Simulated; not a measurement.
G0W0 rungs for AlAs (honeycomb monolayer).

The cell holds 2 atoms: 1 Al and 1 As. Its edges and angles: a = 4.057 Å, b = 4.057 Å, c = 24.100 Å, α = 90.0°, β = 90.0°, γ = 120.0°. Vacuum lies along c.

```xyz
2
Lattice="4.0571 0.0000 0.0000 -2.0286 3.5136 0.0000 0.0000 0.0000 24.1000" Properties=species:S:1:pos:R:3
Al    0.0000    2.3424   11.8318
As    2.0286    1.1712   12.2682
```

The structure was relaxed with PBE. The runs that relaxed it are not among those shown.

Runs so far (start PBE, PAW set soft_1 files, 6×6×1 mesh). Times are wall times on 8 threads of Arm Neoverse V1, shared host, good to a factor of about two.

| bands summed | cutoff (eV) | gap on the mesh (eV) | time |
| --- | --- | --- | --- |
| 118 | 27 | 3.071 | 11 s |
| 318 | 54 | 3.143 | 55 s |
| 675 | 90 | 3.178 | 4.6 min |

Question: What should the next rung give, with 1232 bands and screening to 135 eV, and where is the limit?

The error falls about as one over the bands when the cutoff rises with them. A line through the two highest rungs given predicts 3.192 eV; the run gave 3.180 eV, a miss of 0.012 eV, so the law fails here: the steps don't follow it yet. The two highest rungs put the limit near 3.182 eV, the pair below near 3.209 eV; neither can be trusted until a further rung is run.

Gaps are over the mesh's points; an edge off the mesh would be missed. Limits: not at the basis limit; coarse mesh for a sheet; no spin-orbit coupling.

[Paths, hosts, dates, memory and timing lines, banners, echoed tables and standing remarks are left out of the program output.]

[Logs are printed without paths, hosts, clocks, repeated set-up lines and the standing remarks that a program may print on its own settings, such as how far it seeks lower states.]

[Runs of the session that timed out or met a known fault of the program may be left out.]

[Cells called generated may have been cut or substituted from an entry of the Crystallography Open Database or the Materials Project.]

[Hosts, paths, dates, database ids (printed as entryN), source tags and the programs' standing remarks are cut or masked in the printed files.]
